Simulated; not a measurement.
# 3-layer 1T-SnO2 (AA) in a perpendicular field

Aim: how the 3-layer 1T-SnO2 (AA) screens a field along its normal, and what the field does to its bands. A positive field points along +c.

Main program and level: unnamed code; plane-wave DFT, PBE-D4, built-in PAW, in the first sound run; inputs show where later runs differ.

## 1. Set-up

The cell holds 9 atoms: 6 O and 3 Sn. Cell: a = 3.220 Å, b = 3.220 Å, c = 53.367 Å, α = 90.0°, β = 90.0°, γ = 120.0°. Regions: layer 1: 1T-SnO2, 3 atoms (2 O and 1 Sn); layer 2: 1T-SnO2, 3 atoms (2 O and 1 Sn); layer 3: 1T-SnO2, 3 atoms (2 O and 1 Sn). Vacuum lies along c.

## 2. Relaxing the slab

The starting cell is a guess, so the in-plane lattice and the atoms are relaxed first, with the slab cut off from its images along the normal.

Input file input.yaml:

```yaml
crystal:
  lattice:
    - [3.22, 0.0, 0.0]
    - [-1.61, 2.7886018002, 0.0]
    - [0.0, 0.0, 53.3665631449]
  atoms:
    - { symbol: O, position: [0.6666666667, 0.3333333333, 0.3953786558] }
    - { symbol: Sn, position: [0.0, 0.0, 0.4121387231] }
    - { symbol: O, position: [0.3333333333, 0.6666666667, 0.4288987904] }
    - { symbol: O, position: [0.6666666667, 0.3333333333, 0.4832399327] }
    - { symbol: Sn, position: [0.0, 0.0, 0.5] }
    - { symbol: O, position: [0.3333333333, 0.6666666667, 0.5167600673] }
    - { symbol: O, position: [0.6666666667, 0.3333333333, 0.5711012096] }
    - { symbol: Sn, position: [0.0, 0.0, 0.5878612769] }
    - { symbol: O, position: [0.3333333333, 0.6666666667, 0.6046213442] }
  periodic: [true, true, false]
kpoints:
  mp_grid: { grid: [12, 12, 1] }
hamiltonian:
  xc: pbe
  dispersion: d4
scf:
  occupations: { method: fermi_dirac, width: 0.05 }
  convergence: { dr2_threshold: 1.0e-09 }
relax:
  f_tol: 0.004
  max_steps: 90
  cell: {}
output:
  write_potential: true
  write_density: true
  volumetric_format: npy
```

Run with:

```
$ dft run input.yaml --threads 4 --pin off --max-ram 6144MiB --backend cpu --events-out ev --progress --plain --runs-dir out
```

Numbers of over 12 decimals in the logs are rounded to 6 here.

Log:

```text
Warning: relax.cell: scf.convergence.dr2_threshold = 1e-9 eV is looser than the 2.00882366738e-10 eV advised for a relaxation that steers and ends on the stress (1e-10 eV for each atom of the cell: 9, times the square of relax.cell.stress_2d_tol = 0.05 N/m over 21.2 Å (the atoms' height at the walk's start and 5 Å past either face), 2.362e-2 GPa, over a crystal's default 0.05). What an SCF threshold leaves in a stress goes as its square root, and in the free energy as the threshold itself, and one threshold admits the most on a small cell: [figures from the program's tests cut] Set scf.convergence.dr2_threshold to 2.00882366738e-10 eV or tighter. [rest of the remark cut]
Engine: dft, x86_64-unknown-linux-gnu
Pseudopotentials: kind: paw
Pseudopotential: O, paw, valence charge 6, recommended cutoff 420 eV (normal), O.paw
Pseudopotential: Sn, paw, valence charge 14, recommended cutoff 420 eV (normal), Sn.paw
Functional definition: PBE
  parameter kappa = 0.804
  parameter beta = 0.066725
  exchange = pbe_x(kappa = kappa, mu = beta*pi^2/3)
  correlation = pbe_c(beta = beta)
Crystal: 9 atoms, lattice volume = 479.194 Å³
Basis set: ecut = 420 eV, 9539 PW (Γ), exchange–correlation on 48×48×720 points (8 copies of the dense FFT grid, shifted against one another)
Bands: 48, of which v1, the nominal top of the filled ones, is band 39 counted from 1 (38 counted from 0)
Symmetry: 12 space group operations
Space group: P-3m1 (ITA 164), of the structure as read, at distance tolerance 7.8e-5 Å
k-points: 19 of 144
Non-local potential: O, projectors of the file, l = 0: 2, l = 1: 2, l = 2: 1
Non-local potential: Sn, projectors of the file, l = 0: 2, l = 1: 2, l = 2: 2, l = 3: 2
PAW form: soft (Blöchl's): semilocal exchange-correlation on the pseudo side does not see the compensation charge
PAW one-centre angular grid: O, 110 points (default); XC on 64 Gauss nodes
PAW one-centre angular grid: Sn, 590 points (default); XC on 64 Gauss nodes
Initial density: superposition of atomic densities (neutral atoms: chi_scale 0, normalization atom), corrected by the library's trained network
Initial wavefunctions: pseudopotential atomic-orbital guess
Functional: x = pbe(κ = 0.804, μ = 0.219515), c = pbe(β = 0.066725)
SCF iter   1: F=—  HF=-21476.717340 eV  |F-HF|=—  |Δ(HF+E_count)|=         —  Δρ=9.65e-4  dr2=3.17e-3  ethr=1.77e-3  ⟨swp⟩=14.3  Hψ=6208  notcnv=0  defer=16
preconditioner: auto → Resta (q_TF=auto, 2.016 Å⁻¹)  ε∞=1.6  [insulator: Δε(μ)=2.364 eV  Ē_g=18.836 eV  σ=0.050 eV  W_gap=1.00  n_scr=34 (ndim 8)  ℏωp=15.0 eV  f_vac=0.737  D(μ)=0.00/eV (n_scr^D=0)  ε∞_Penn≈1.6  vacuum switching on, ρ_ref=2.6e-2 e/Å³]
SCF iter   2: F=—  HF=-21476.720010 eV  |F-HF|=—  |Δ(HF+E_count)|=   2.67e-3  Δρ=4.70e-4  dr2=6.02e-4  ethr=4.07e-6  ⟨swp⟩=4.3  Hψ=3098  notcnv=0  defer=58
SCF iter   3: F=—  HF=-21476.720685 eV  |F-HF|=—  |Δ(HF+E_count)|=   6.74e-4  Δρ=3.30e-4  dr2=5.37e-4  ethr=7.72e-7  ⟨swp⟩=4.0  Hψ=2296  notcnv=0  defer=58
SCF iter   4: F=—  HF=-21476.720647 eV  |F-HF|=—  |Δ(HF+E_count)|=   3.78e-5  Δρ=9.35e-5  dr2=4.01e-5  ethr=6.88e-7  ⟨swp⟩=3.1  Hψ=1455  notcnv=0  defer=58
SCF iter   5: F=—  HF=-21476.720678 eV  |F-HF|=—  |Δ(HF+E_count)|=   3.10e-5  Δρ=3.78e-5  dr2=4.43e-6  ethr=5.14e-8  ⟨swp⟩=3.6  Hψ=2056  notcnv=0  defer=58
SCF iter   6: F=—  HF=-21476.720575 eV  |F-HF|=—  |Δ(HF+E_count)|=   1.03e-4  Δρ=9.17e-6  dr2=3.11e-7  ethr=5.68e-9  ⟨swp⟩=3.3  Hψ=1953  notcnv=0  defer=58
SCF iter   7: F=—  HF=-21476.720575 eV  |F-HF|=—  |Δ(HF+E_count)|=   5.33e-8  Δρ=3.63e-6  dr2=4.31e-8  ethr=3.99e-10  ⟨swp⟩=3.5  Hψ=2112  notcnv=0  defer=58
SCF iter   8: F=—  HF=-21476.720575 eV  |F-HF|=—  |Δ(HF+E_count)|=   2.28e-7  Δρ=6.43e-7  dr2=1.56e-9  ethr=5.52e-11  ⟨swp⟩=3.2  Hψ=1907  notcnv=0  defer=58
SCF iter   9: F=-21476.720575 eV  HF=-21476.720575 eV  |F-HF|=2.33e-10  |Δ(HF+E_count)|=   5.13e-9  Δρ=1.56e-7  dr2=9.89e-11  ethr=1.28e-12  ⟨swp⟩=13.7  Hψ=8129  notcnv=0
SCF 1 converged in 9 iterations: F = -21476.720575 eV  dr2 = 9.89e-11
  greatest PAW one-centre occupation: 0.996 electrons in one spin orbital (limit 2), on the Sn atom at site 4 (counted from 0), in its partial waves of l = 2
relax step   1: F+E_penalty+E_count = -21476.72057499 eV  Δ(F+E_penalty+E_count) = +0.000e0 eV  max|allowed force component| = 1.701e0 eV/Å  Δτ_max = 0.0000 Å  P = +13.662 N/m  Ω = 479.194 Å³  fix = [c, alpha, beta]  reactions: c +0.000 N/m  (9 SCF iters, accepted)
Crystal: 9 atoms, lattice volume = 468.827 Å³
Basis set: ecut = 420 eV, 9239 PW (Γ), exchange–correlation on 48×48×720 points (8 copies of the dense FFT grid, shifted against one another)
Initial density: handed on by an earlier stage of this run
Initial wavefunctions: those handed on with the density
iter 1 solved again at ethr=8.17e-4 eV; its pass at ethr=3.10e-3 eV (dr2=6.37e-1 eV) is discarded
SCF iter   1: F=—  HF=-21477.528549 eV  |F-HF|=—  |Δ(HF+E_count)|=         —  Δρ=1.29e-2  dr2=6.42e-1  ethr=8.17e-4  ⟨swp⟩=3.2  Hψ=6236  notcnv=0
preconditioner: auto → Resta (q_TF=auto, 2.023 Å⁻¹)  ε∞=1.7  [insulator: Δε(μ)=2.351 eV  Ē_g=18.625 eV  σ=0.050 eV  W_gap=1.00  n_scr=34 (ndim 8)  ℏωp=15.1 eV  f_vac=0.737  D(μ)=0.00/eV (n_scr^D=0)  ε∞_Penn≈1.7  vacuum switching on, ρ_ref=2.5e-2 e/Å³]
SCF iter   2: F=—  HF=-21477.307117 eV  |F-HF|=—  |Δ(HF+E_count)|=   2.21e-1  Δρ=5.01e-3  dr2=6.89e-2  ethr=8.17e-4  ⟨swp⟩=4.2  Hψ=2134  notcnv=0  defer=16
SCF iter   3: F=—  HF=-21477.297675 eV  |F-HF|=—  |Δ(HF+E_count)|=   9.44e-3  Δρ=2.08e-3  dr2=1.44e-2  ethr=8.83e-5  ⟨swp⟩=4.6  Hψ=2354  notcnv=0  defer=21
SCF iter   4: F=—  HF=-21477.295939 eV  |F-HF|=—  |Δ(HF+E_count)|=   1.74e-3  Δρ=1.06e-3  dr2=4.79e-3  ethr=1.85e-5  ⟨swp⟩=3.2  Hψ=2006  notcnv=0  defer=23
SCF iter   5: F=—  HF=-21477.295563 eV  |F-HF|=—  |Δ(HF+E_count)|=   3.76e-4  Δρ=5.40e-4  dr2=9.77e-4  ethr=6.14e-6  ⟨swp⟩=3.6  Hψ=1895  notcnv=0  defer=30
SCF iter   6: F=—  HF=-21477.295489 eV  |F-HF|=—  |Δ(HF+E_count)|=   7.42e-5  Δρ=1.84e-4  dr2=1.21e-4  ethr=1.25e-6  ⟨swp⟩=2.9  Hψ=1829  notcnv=0  defer=30
SCF iter   7: F=—  HF=-21477.295487 eV  |F-HF|=—  |Δ(HF+E_count)|=   1.83e-6  Δρ=3.74e-5  dr2=4.31e-6  ethr=1.55e-7  ⟨swp⟩=3.4  Hψ=1894  notcnv=0  defer=30
SCF iter   8: F=—  HF=-21477.295352 eV  |F-HF|=—  |Δ(HF+E_count)|=   1.35e-4  Δρ=7.57e-6  dr2=2.08e-7  ethr=5.53e-9  ⟨swp⟩=3.4  Hψ=2028  notcnv=0  defer=30
SCF iter   9: F=—  HF=-21477.295352 eV  |F-HF|=—  |Δ(HF+E_count)|=   7.91e-8  Δρ=1.65e-6  dr2=8.58e-9  ethr=2.67e-10  ⟨swp⟩=3.5  Hψ=2157  notcnv=0  defer=30
[...]
SCF iter   5: F=—  HF=-21477.309201 eV  |F-HF|=—  |Δ(HF+E_count)|=   2.42e-6  Δρ=1.47e-4  dr2=7.60e-5  ethr=1.16e-6  ⟨swp⟩=3.4  Hψ=2049  notcnv=0  defer=3
SCF iter   6: F=—  HF=-21477.309206 eV  |F-HF|=—  |Δ(HF+E_count)|=   4.50e-6  Δρ=4.10e-5  dr2=5.66e-6  ethr=9.74e-8  ⟨swp⟩=3.3  Hψ=1795  notcnv=0  defer=3
SCF iter   7: F=—  HF=-21477.309096 eV  |F-HF|=—  |Δ(HF+E_count)|=   1.10e-4  Δρ=1.49e-5  dr2=8.82e-7  ethr=7.26e-9  ⟨swp⟩=3.2  Hψ=2066  notcnv=0  defer=3
SCF iter   8: F=—  HF=-21477.309096 eV  |F-HF|=—  |Δ(HF+E_count)|=   2.82e-8  Δρ=4.98e-6  dr2=5.97e-8  ethr=1.13e-9  ⟨swp⟩=3.3  Hψ=2102  notcnv=0  defer=3
SCF iter   9: F=—  HF=-21477.309096 eV  |F-HF|=—  |Δ(HF+E_count)|=   3.52e-8  Δρ=2.18e-6  dr2=1.75e-8  ethr=7.66e-11  ⟨swp⟩=3.4  Hψ=2072  notcnv=0  defer=3
SCF iter  10: F=—  HF=-21477.309096 eV  |F-HF|=—  |Δ(HF+E_count)|=   3.03e-9  Δρ=4.84e-7  dr2=1.11e-9  ethr=2.25e-11  ⟨swp⟩=3.1  Hψ=1738  notcnv=0  defer=3
SCF iter  11: F=-21477.309096 eV  HF=-21477.309096 eV  |F-HF|=7.28e-12  |Δ(HF+E_count)|=  7.13e-10  Δρ=1.05e-7  dr2=4.65e-11  ethr=1.28e-12  ⟨swp⟩=12.6  Hψ=7439  notcnv=0
SCF 3 converged in 11 iterations: F = -21477.309096 eV  dr2 = 4.65e-11
relax step   3: F+E_penalty+E_count = -21477.30909617 eV  Δ(F+E_penalty+E_count) = -1.374e-2 eV  max|allowed force component| = 2.261e-2 eV/Å  Δτ_max = 0.0756 Å  P = -0.371 N/m  Ω = 478.264 Å³  energy of the carried Pulay correction = +1.151e-3 eV  fix = [c, alpha, beta]  reactions: c -0.000 N/m  (11 SCF iters, accepted)
[...]
relax step   4: F+E_penalty+E_count = -21477.31055370 eV  Δ(F+E_penalty+E_count) = -1.458e-3 eV  max|allowed force component| = 5.358e-3 eV/Å  Δτ_max = 0.0296 Å  P = -0.004 N/m  Ω = 477.493 Å³  energy of the carried Pulay correction = +2.107e-3 eV  fix = [c, alpha, beta]  reactions: c -0.000 N/m  (9 SCF iters, accepted)
[...]
relax step   5: F+E_penalty+E_count = -21477.31057837 eV  Δ(F+E_penalty+E_count) = -2.467e-5 eV  max|allowed force component| = 4.533e-4 eV/Å  Δτ_max = 0.0036 Å  P = +0.001 N/m  Ω = 477.484 Å³  energy of the carried Pulay correction = +2.118e-3 eV  fix = [c, alpha, beta]  reactions: c +0.000 N/m  (8 SCF iters, accepted)
Initial wavefunctions: pseudopotential atomic-orbital guess (no wavefunctions were taken with the density)
iter 1 solved again at ethr=1.38e-7 eV; its pass at ethr=3.10e-3 eV (dr2=1.08e-4 eV) is discarded
SCF iter   1: F=—  HF=-21477.308631 eV  |F-HF|=—  |Δ(HF+E_count)|=         —  Δρ=1.59e-5  dr2=1.83e-7  ethr=1.38e-7  ⟨swp⟩=7.2  Hψ=11012  notcnv=0
preconditioner: auto → Resta (q_TF=auto, 2.017 Å⁻¹)  ε∞=1.6  [insulator: Δε(μ)=2.153 eV  Ē_g=18.628 eV  σ=0.050 eV  W_gap=1.00  n_scr=34 (ndim 8)  ℏωp=15.0 eV  f_vac=0.739  D(μ)=0.00/eV (n_scr^D=0)  ε∞_Penn≈1.6  vacuum switching on, ρ_ref=2.5e-2 e/Å³]
SCF iter   2: F=—  HF=-21477.308528 eV  |F-HF|=—  |Δ(HF+E_count)|=   1.03e-4  Δρ=7.72e-6  dr2=7.56e-8  ethr=2.34e-10  ⟨swp⟩=4.9  Hψ=3071  notcnv=0
SCF iter   3: F=—  HF=-21477.308528 eV  |F-HF|=—  |Δ(HF+E_count)|=   6.03e-8  Δρ=3.72e-6  dr2=1.21e-8  ethr=9.69e-11  ⟨swp⟩=3.0  Hψ=1465  notcnv=0
SCF iter   4: F=—  HF=-21477.308528 eV  |F-HF|=—  |Δ(HF+E_count)|=   2.01e-8  Δρ=9.98e-7  dr2=6.30e-9  ethr=1.55e-11  ⟨swp⟩=3.2  Hψ=1807  notcnv=0
SCF iter   5: F=-21477.308528 eV  HF=-21477.308528 eV  |F-HF|=3.97e-10  |Δ(HF+E_count)|=   1.06e-9  Δρ=3.04e-7  dr2=3.54e-10  ethr=1.28e-12  ⟨swp⟩=20.6  Hψ=9582  notcnv=0
SCF 6 converged in 5 iterations: F = -21477.308528 eV  dr2 = 3.54e-10
relax step   6: F+E_penalty+E_count = -21477.30852797 eV  Δ(F+E_penalty+E_count) = +2.050e-3 eV  max|allowed force component| = 4.582e-4 eV/Å  Δτ_max = 0.0000 Å  P = -0.035 N/m  Ω = 477.484 Å³  fix = [c, alpha, beta]  reactions: c -0.000 N/m  stress off target by 3.47e-2 N/m on what of the cell is left free  SCF on the basis re-selected at this cell (its energy is not comparable with the rows above)  (5 SCF iters)
basis re-selected at this cell: Δ(F+E_penalty+E_count) = +2.050e-3 eV, ΔP = -0.036 N/m vs the last step (what re-selecting the basis moved, of the pressure what is left beyond the Pulay correction that the steps carried, after the strain that the cell walked since its last selection, with what the two solves' SCF thresholds leave and, on support functions, any second-order correction that the steps lacked; it is no m [...]
WARN: The output density's exchange-correlation potential varies sharply where the density is thin. Do not read a vacuum level from v_tot or v_xc, or from such a field of the output density. On a cell that repeats whose density bears no net charge and no dipole along the vacuum's axis use v_es (v_loc + v_h of the components); under efield.dipole_correction with no amplitude use v_es + v_field, which holds any externa [...]
SCF converged after 5 iterations
Free energy (F): -21477.308528 eV
Harris-Foulkes:  -21477.308528 eV  (|F-HF|=3.97e-10)
Internal energy: -21477.308528 eV  (E = F + TS)
E sigma→0 (E₀):  -21477.308528 eV
Fermi energy:    -7.049751 eV
--- Per-component energies (eV) ---
  E_band       = -1515.732777
  E_kinetic    = 1615.577537
  E_local      = -556254.818923  (includes V_loc(G=0)·N_el)
  E_nonlocal   = 199.343112
  E_hartree    = 277547.839284
  E_xc         = -1581.808340
  E_vxc        = -844.584259  (∫ρ·V_xc dr)
  E_paw        = -13387.555371  (= ΣΔE_a)
  E_vpaw       = -1326.939797  (= ΣTr[D̂ρ^β])
  E_aug_tail   = 0.014427  (compensation charges beyond the density's cutoff)
  E_ewald      = 270385.935735
  E_disp       = -1.835988  (pairwise vdW)
  E_smearing   = -0.000000  (= −TS)
  E_closure    = -0.000000  (closes the sum)
  Σ components = -21477.308528   (vs F -21477.308528, Δ=0.00e0)
--- Forces (eV/Å), atoms counted from 1 ---
  atom   1  O      0.00000000     0.00000000    -0.00008277
  atom   2  Sn     0.00000000    -0.00000000    -0.00045825
  atom   3  O      0.00000000    -0.00000000    -0.00039370
  atom   4  O     -0.00000000     0.00000000    -0.00042150
  atom   5  Sn     0.00000000     0.00000000     0.00000000
  atom   6  O      0.00000000    -0.00000000     0.00042150
  atom   7  O     -0.00000000     0.00000000     0.00039370
  atom   8  Sn     0.00000000     0.00000000     0.00045825
  atom   9  O      0.00000000    -0.00000000     0.00008277
  max |Σ_I F_I| component: 1.85e-17 eV/Å
--- 2D stress c σ (N/m, compression-positive) ---
       -0.034740      -0.000000       0.000000
        0.000000      -0.034740      -0.000000
        0.000000      -0.000000      -0.000000
  P = ½ c Tr σ = -0.0347 N/m
--- Band table (eV; the first three rows and the last of 19) ---
  k-point 0: bands = [... 35 lower, -9.0435, -9.0435, -8.9494, -8.4257, -6.0765, -5.5481, -4.9910, -2.5922, ... 5 higher]
  k-point 1: bands = [... 35 lower, -8.9508, -8.9260, -8.6828, -8.3298, -5.6602, -5.2295, -4.7516, -2.3539, ... 5 higher]
  k-point 2: bands = [... 35 lower, -8.8269, -8.8154, -8.5191, -8.2495, -4.7561, -4.4895, -4.1776, -1.8037, ... 5 higher]
  k-point 18: bands = [... 35 lower, -8.5112, -8.5112, -8.3055, -8.3055, -2.0566, -2.0200, -1.9855, 0.9824, ... 5 higher]
  ° read free of the cell's end (the report's vacuum.weakly_bound_levels)
--- Relaxed structure (5 steps of the walk, 5 accepted, 1 SCFs on fresh bases) ---
  F+E_penalty+E_count = -21477.30852797 eV   max|allowed force component| = 4.582e-4 eV/Å   (the final SCF, on the basis selected at the relaxed cell)
  cell:  # Å, volume = 477.4843 Å³
    - [3.214250, 0.0, 0]
    - [-1.607125, 2.783622, 0]
    - [0, 0, 53.3665631449]
  atoms:
    - { symbol: O, position: [0.666667, 0.333333, 0.395718] }
    - { symbol: Sn, position: [0, 0, 0.414721] }
    - { symbol: O, position: [0.333333, 0.666667, 0.433658] }
    - { symbol: O, position: [0.666667, 0.333333, 0.481077] }
    - { symbol: Sn, position: [0, 0, 0.5] }
    - { symbol: O, position: [0.333333, 0.666667, 0.518923] }
    - { symbol: O, position: [0.666667, 0.333333, 0.566342] }
    - { symbol: Sn, position: [0, 0, 0.585279] }
    - { symbol: O, position: [0.333333, 0.666667, 0.604282] }
```

Elapsed: 28 s, on 4 threads of AMD EPYC 9R14 (Zen 4), shared host; peak memory 1.2 GiB; 1.8 min of CPU time.

Step by step:

```
step  energy less that of the first step (eV)  largest force component (eV/Å)  volume (Å³)
   1                                   0.0000                          1.7013       479.19
   2                                  -0.5748                          0.0838       468.83
   3                                  -0.5885                          0.0226       478.26
   4                                  -0.5900                          0.0054       477.49
   5                                  -0.5900                          0.0005       477.48
  6*                                  -0.5880                          0.0005       477.48
```

Relaxation steps marked * repeat the geometry before them on a plane-wave basis chosen anew for their cell, so energy and pressure can jump there.

Forces are held to the 12 operations that the run works with; a distortion that breaks them can't arise in this run.

```
cell as run  before  after  change
      a (Å)   3.220  3.214  -0.2 %
      b (Å)   3.220  3.214  -0.2 %
```

The atoms that moved most (Å, along periodic axes as changes of fractional coordinates times the final cell, across vacuum about the mean position):

```
atom     dx     dy      dz  length
  O3  0.000  0.000   0.254   0.254
  O7  0.000  0.000  -0.254   0.254
 Sn2  0.000  0.000   0.138   0.138
 Sn8  0.000  0.000  -0.138   0.138
  O6  0.000  0.000   0.115   0.115
  O4  0.000  0.000  -0.115   0.115
  O1  0.000  0.000   0.018   0.018
  O9  0.000  0.000  -0.018   0.018
```

This step gave:

| Item | Value |
| --- | --- |
| gap on the k-mesh | 2.153 eV |

The lattice constant a goes from 3.220 to 3.214 Å.

(Continued in part 2 of 4.)

[Logs are printed without paths, hosts, clocks, repeated set-up lines and the standing remarks that a program may print on its own settings, such as how far it seeks lower states.]

[Hosts, paths, dates, database ids (printed as entryN), source tags and the programs' standing remarks are cut or masked in the printed files.]

[Maps of the electrostatic potential energy from the program leave out the sawtooth potential of an applied field or a dipole correction, so their vacuum need not be flat; planar profiles and work functions include it.]
